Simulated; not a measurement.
# Al(100) / 5.0 Å vacuum / Al(100): how fine must the k-mesh be?

A convergence test of the meshes for Al(100) / 5.0 Å vacuum / Al(100).

Main program and level: unnamed code; plane-wave DFT, PBE, PAW files; density and current solved under bias between two reservoirs (Landauer), atoms on ideal sites.

This is a report of a sequence of runs, with most program output left out.

## 1. Starting point

The cell holds 24 atoms: 24 Al. Cell: a = 2.862 Å, b = 2.862 Å, c = 63.528 Å, α = 90.0°, β = 90.0°, γ = 90.0°. It derives from Al. Regions: left lead, 12 atoms (12 Al); right lead, 12 atoms (12 Al). Vacuum lies along c.

## 2. Transmission mesh of span 12 Å

This rung takes 4×4 points for the density and 6×6 for the transmission; the ladder names a rung by the width, 12 Å, that the transmission's count times the spacing of lattice rows has to reach. The coarsest rung comes first, to see how wrong a quick look can be.

a

Contents of input.yaml:

```yaml
crystal:
  lattice:
    - [2.862347037, 0.0, 0.0]
    - [0.0, 2.862347037, 0.0]
    - [0.0, 0.0, 63.52767]
  atoms:
    - { symbol: Al, position: [0.0, 0.0, 0.1101882062] }
    - { symbol: Al, position: [0.5, 0.5, 0.1420481028] }
    - { symbol: Al, position: [0.0, 0.0, 0.1739079995] }
    - { symbol: Al, position: [0.5, 0.5, 0.2057678961] }
    - { symbol: Al, position: [0.0, 0.0, 0.2376277927] }
    - { symbol: Al, position: [0.5, 0.5, 0.2694876894] }
    - { symbol: Al, position: [0.0, 0.0, 0.301347586] }
    - { symbol: Al, position: [0.5, 0.5, 0.3332074827] }
    - { symbol: Al, position: [0.0, 0.0, 0.3650673793] }
    - { symbol: Al, position: [0.5, 0.5, 0.3969272759] }
    - { symbol: Al, position: [0.0, 0.0, 0.4287871726] }
    - { symbol: Al, position: [0.5, 0.5, 0.4606470692] }
    - { symbol: Al, position: [0.5, 0.5, 0.5393529308] }
    - { symbol: Al, position: [0.0, 0.0, 0.5712128274] }
    - { symbol: Al, position: [0.5, 0.5, 0.6030727241] }
    - { symbol: Al, position: [0.0, 0.0, 0.6349326207] }
    - { symbol: Al, position: [0.5, 0.5, 0.6667925173] }
    - { symbol: Al, position: [0.0, 0.0, 0.698652414] }
    - { symbol: Al, position: [0.5, 0.5, 0.7305123106] }
    - { symbol: Al, position: [0.0, 0.0, 0.7623722073] }
    - { symbol: Al, position: [0.5, 0.5, 0.7942321039] }
    - { symbol: Al, position: [0.0, 0.0, 0.8260920005] }
    - { symbol: Al, position: [0.5, 0.5, 0.8579518972] }
    - { symbol: Al, position: [0.0, 0.0, 0.8898117938] }
kpoints:
  mp_grid: { grid: [4, 4, 1] }
hamiltonian:
  xc: pbe
scf:
  occupations: { method: fermi_dirac, width: 0.1 }
  max_iter: 80
output:
  current_voltage:
    leads: [[5, 7], [17, 19]]
    bias: [0.5]
    kmesh: [6, 6]
    de: 0.036
    electrode_ends: [11, 12]
  write_potential: true
  write_density: true
  volumetric_format: npy
```

The run is started by

```bash
$ dft run input.yaml --threads 8 --pin off --max-ram 14336MiB --backend cpu --events-out ev --progress --plain --runs-dir out
```

Elapsed: 44 s, on 8 threads of Arm Neoverse V1, shared host; peak memory 2.2 GiB.

The run finished; it serves as a test, and its numbers are not taken as the result.

## 3. Transmission mesh of span 25 Å

This rung takes 7×7 points for the density and 10×10 for the transmission; the ladder names a rung by the width, 25 Å, that the transmission's count times the spacing of lattice rows has to reach.

c

input.yaml: that of step 2 with these lines changed.

```diff
@@ -31,3 +31,3 @@
 kpoints:
-  mp_grid: { grid: [4, 4, 1] }
+  mp_grid: { grid: [7, 7, 1] }
 hamiltonian:
@@ -41,3 +41,3 @@
     bias: [0.5]
-    kmesh: [6, 6]
+    kmesh: [10, 10]
     de: 0.036
```

The job ended after 74 s (8 threads; peak memory 3 GiB; 7.4 min of CPU time).

The run finished; it serves as a test, and its numbers are not taken as the result.

## 4. Transmission mesh of span 50 Å

This rung takes 7×7 points for the density and 18×18 for the transmission; the ladder names a rung by the width, 50 Å, that the transmission's count times the spacing of lattice rows has to reach.

p

input.yaml: that of step 3 with these lines changed.

```diff
@@ -41,3 +41,3 @@
     bias: [0.5]
-    kmesh: [10, 10]
+    kmesh: [18, 18]
     de: 0.036
```

Run time: 1.8 min. Hardware: 8 threads; peak memory 3 GiB.

This step gave:

```yaml
free_energy: -12898.6352 eV
energy_at_zero_smearing: -12898.4835 eV
fermi_energy: 5.104 eV
conductance_at_0_v: 5.70e13 S/m²
conductance_at_0_v_per_cell: 0.06029 G₀
current_at_0p5_v: 1.58e-6 A
voltage_drop_at_0p5_v: 0.4598 V
cell_area: 8.193 Å²
i_v_at_the_lowest_positive_bias_per_cell: 0.04077 G₀
```

Cell area 8.193 Å². The current through one cell, I by bias:

| bias (V) | current through one cell, I (μA) |
| --- | --- |
| 0.000 | 0 |
| 0.500 | 1.58 |

Curves for up to five of the biases; the window between the two Fermi levels is ±V/2. Transmission per spin, zone mean against energy, zero at the mean Fermi level; read off at these points:

| energy (eV) | 0 V | 0.5 V |
| --- | --- | --- |
| -0.540 | - | 0.0242 |
| -0.504 | - | 0.0224 |
| -0.432 | - | 0.0244 |
| -0.396 | - | 0.0318 |
| -0.324 | - | 0.0492 |
| -0.288 | 0.0297 | 0.0395 |
| -0.252 | 0.0567 | 0.0400 |
| -0.216 | 0.0443 | 0.0539 |
| -0.180 | 0.0484 | 0.0487 |
| -0.144 | 0.0363 | 0.0435 |
| -0.072 | 0.0473 | 0.0315 |
| -0.036 | 0.0743 | 0.0297 |
| 0.000 | 0.0622 | 0.0315 |
| 0.036 | 0.0535 | 0.0355 |
| 0.072 | 0.0467 | 0.0475 |
| 0.108 | 0.0727 | 0.0508 |
| 0.144 | 0.0627 | 0.0410 |
| 0.180 | 0.0741 | 0.0377 |
| 0.216 | 0.0789 | 0.0388 |
| 0.288 | 0.0524 | 0.0593 |
| 0.324 | - | 0.0631 |
| 0.396 | - | 0.0651 |
| 0.432 | - | 0.0848 |
| 0.504 | - | 0.0638 |
| 0.540 | - | 0.0588 |

Table of open channels of the leads at 0 V, zone mean by energy, zero at the Fermi level:

| energy (eV) | channels left | channels right |
| --- | --- | --- |
| -0.288 | 1.53 | 1.53 |
| -0.252 | 1.53 | 1.53 |
| -0.216 | 1.56 | 1.56 |
| -0.180 | 1.55 | 1.55 |
| -0.144 | 1.58 | 1.58 |
| -0.108 | 1.58 | 1.58 |
| -0.072 | 1.56 | 1.56 |
| -0.036 | 1.68 | 1.68 |
| 0.000 | 1.71 | 1.71 |
| 0.036 | 1.73 | 1.73 |
| 0.072 | 1.69 | 1.69 |
| 0.108 | 1.71 | 1.71 |
| 0.144 | 1.69 | 1.69 |
| 0.180 | 1.68 | 1.68 |
| 0.216 | 1.73 | 1.73 |
| 0.252 | 1.77 | 1.77 |
| 0.288 | 1.80 | 1.80 |

Hartree potential energy less that at 0 V, planar mean, 0.5 V against z:

| z (Å) | Hartree potential energy less that at 0 V, planar mean, 0.5 V (eV) |
| --- | --- |
| 0.0 | -0.0131 |
| 2.5 | 0.110 |
| 5.0 | 0.225 |
| 7.5 | 0.249 |
| 10.0 | 0.247 |
| 12.5 | 0.246 |
| 15.0 | 0.244 |
| 17.5 | 0.241 |
| 20.0 | 0.237 |
| 22.5 | 0.237 |
| 25.0 | 0.237 |
| 27.5 | 0.233 |
| 30.0 | 0.229 |
| 32.5 | -0.131 |
| 35.0 | -0.229 |
| 37.5 | -0.215 |
| 40.0 | -0.222 |
| 42.5 | -0.224 |
| 45.0 | -0.233 |
| 47.5 | -0.247 |
| 50.0 | -0.253 |
| 52.5 | -0.250 |
| 55.0 | -0.251 |
| 57.5 | -0.254 |
| 60.0 | -0.185 |
| 62.5 | -0.0638 |

The biased cycles converged, and the potential of a lead differs from one period to the next by at most 52 meV, more than the few hundredths of an eV wanted.

## 5. Transmission mesh of span 90 Å

This rung takes 10×10 points for the density and 32×32 for the transmission; the ladder names a rung by the width, 90 Å, that the transmission's count times the spacing of lattice rows has to reach.

i

input.yaml: that of step 4 with these lines changed.

```diff
@@ -31,3 +31,3 @@
 kpoints:
-  mp_grid: { grid: [7, 7, 1] }
+  mp_grid: { grid: [10, 10, 1] }
 hamiltonian:
@@ -41,3 +41,3 @@
     bias: [0.5]
-    kmesh: [18, 18]
+    kmesh: [32, 32]
     de: 0.036
```

Elapsed: 4.2 min, on 8 threads; peak memory 3.8 GiB; 27 min of CPU time.

This step gave:

```
free energy                               : -12898.2024 eV
energy at zero smearing                   : -12898.0187 eV
Fermi energy                              : 5.106 eV
conductance at 0 V                        : 4.98e13 S/m²
conductance at 0 V per cell               : 0.05270 G₀
current at 0.5 V                          : 1.64e-6 A
voltage drop at 0.5 V                     : 0.4808 V
I/V at the lowest positive bias, per cell : 0.04228 G₀
```

Cell area 8.193 Å². The current through one cell, I by bias:

| bias (V) | current through one cell, I (μA) |
| --- | --- |
| 0.000 | 0 |
| 0.500 | 1.64 |

Curves for up to five of the biases; the window between the two Fermi levels is ±V/2. The transmission per spin, zone mean by energy, zero at the mean Fermi level; read off at these points:

| energy (eV) | 0 V | 0.5 V |
| --- | --- | --- |
| -0.540 | - | 0.0348 |
| -0.504 | - | 0.0337 |
| -0.468 | - | 0.0274 |
| -0.432 | - | 0.0293 |
| -0.396 | - | 0.0313 |
| -0.360 | - | 0.0305 |
| -0.324 | - | 0.0328 |
| -0.288 | 0.0348 | 0.0322 |
| -0.252 | 0.0389 | 0.0292 |
| -0.216 | 0.0470 | 0.0344 |
| -0.180 | 0.0460 | 0.0485 |
| -0.144 | 0.0349 | 0.0438 |
| -0.108 | 0.0370 | 0.0416 |
| -0.072 | 0.0387 | 0.0368 |
| -0.036 | 0.0614 | 0.0408 |
| 0.000 | 0.0514 | 0.0432 |
| 0.036 | 0.0518 | 0.0403 |
| 0.072 | 0.0509 | 0.0497 |
| 0.108 | 0.0542 | 0.0412 |
| 0.144 | 0.0634 | 0.0380 |
| 0.180 | 0.0693 | 0.0422 |
| 0.216 | 0.0731 | 0.0518 |
| 0.252 | 0.0561 | 0.0515 |
| 0.288 | 0.0509 | 0.0530 |
| 0.324 | - | 0.0564 |
| 0.360 | - | 0.0549 |
| 0.396 | - | 0.0583 |
| 0.432 | - | 0.0614 |
| 0.468 | - | 0.0534 |
| 0.504 | - | 0.0536 |
| 0.540 | - | 0.0585 |

The open channels of the leads at 0 V, zone mean by energy, zero at the Fermi level:

| energy (eV) | channels left | channels right |
| --- | --- | --- |
| -0.288 | 1.56 | 1.56 |
| -0.252 | 1.58 | 1.58 |
| -0.216 | 1.58 | 1.58 |
| -0.180 | 1.57 | 1.57 |
| -0.144 | 1.58 | 1.58 |
| -0.108 | 1.61 | 1.61 |
| -0.072 | 1.62 | 1.62 |
| -0.036 | 1.63 | 1.63 |
| 0.000 | 1.66 | 1.66 |
| 0.036 | 1.64 | 1.64 |
| 0.072 | 1.64 | 1.64 |
| 0.108 | 1.68 | 1.68 |
| 0.144 | 1.70 | 1.70 |
| 0.180 | 1.68 | 1.68 |
| 0.216 | 1.68 | 1.68 |
| 0.252 | 1.69 | 1.69 |
| 0.288 | 1.71 | 1.71 |

The Hartree potential energy less that at 0 V, planar mean, 0.5 V by z:

z (Å), Hartree potential energy less that at 0 V, planar mean, 0.5 V (eV) and a bar from the least value:
```
        0     -0.009 ##############
        2      0.088 ####################
        4      0.184 ##########################
        6      0.250 ##############################
        8      0.251 ##############################
       10      0.250 ##############################
       12      0.250 ##############################
       14      0.248 ##############################
       16      0.247 ##############################
       18      0.245 ##############################
       20      0.242 #############################
       22      0.241 #############################
       24      0.241 #############################
       26      0.239 #############################
       28      0.237 #############################
       30      0.232 #############################
       32     -0.057 ############
       34     -0.227 #
       36     -0.229 #
       38     -0.235 #
       40     -0.238 #
       42     -0.236 #
       44     -0.234 #
       46     -0.240 #
       48     -0.246 
       50     -0.249 
       52     -0.250 
       54     -0.243 
       56     -0.244 
       58     -0.247 
       60     -0.177 ####
       62     -0.082 ##########
```

The conductance at 0 V is 5.0e13 S/m², 13 % under the 5.7e13 S/m² of the last finished run.

## 6. The ladder

This step: plane-wave DFT, PBE, PAW files; density and current solved under bias between two reservoirs (Landauer), atoms on ideal sites; current against the mesh across the current.

Table of current at 0.5 V by span of the transmission's mesh:

| span of the transmission's mesh (Å) | current at 0.5 V (μA) |
| --- | --- |
| 12.0 | 1.05 |
| 25.0 | 1.81 |
| 50.0 | 1.58 |
| 90.0 | 1.64 |

Table of conductance at 0 V by span of the transmission's mesh:

| span of the transmission's mesh (Å) | conductance at 0 V (S/m²) |
| --- | --- |
| 12.0 | 2.9e13 |
| 25.0 | 5.5e13 |
| 50.0 | 5.7e13 |
| 90.0 | 5.0e13 |

## 7. Outcome

* current at 0.5 V, least span asked of the mesh across the current 50 Å: 1.579 µA
* current at 0.5 V, least span asked of the mesh across the current 90 Å: 1.638 µA

In words: Over the ladder the current at 0.5 V spans 72 %. Against the dearest finished run (4.2 min), the cheapest (44 s) is 36 % off in the current and the next-dearest (1.8 min) 3.6 %. The dearest run is a reference, not a converged limit. Both meshes change along the ladder, but the two middle rungs share the density's mesh: between them the current moves by 13 %, the effect of the transmission's mesh alone. On every other k-point the current of the dearest run differs by up to 11 % (at 0.5 V), so the mesh isn't converged. The drop across the junction at 0.5 V runs from 0.460 to 0.488 V, and the leads' misfit from 34 to 84 meV.

[Logs are printed without paths, hosts, clocks, repeated set-up lines and the standing remarks that a program may print on its own settings, such as how far it seeks lower states.]

[Hosts, paths, dates, database ids (printed as entryN), source tags and the programs' standing remarks are cut or masked in the printed files.]
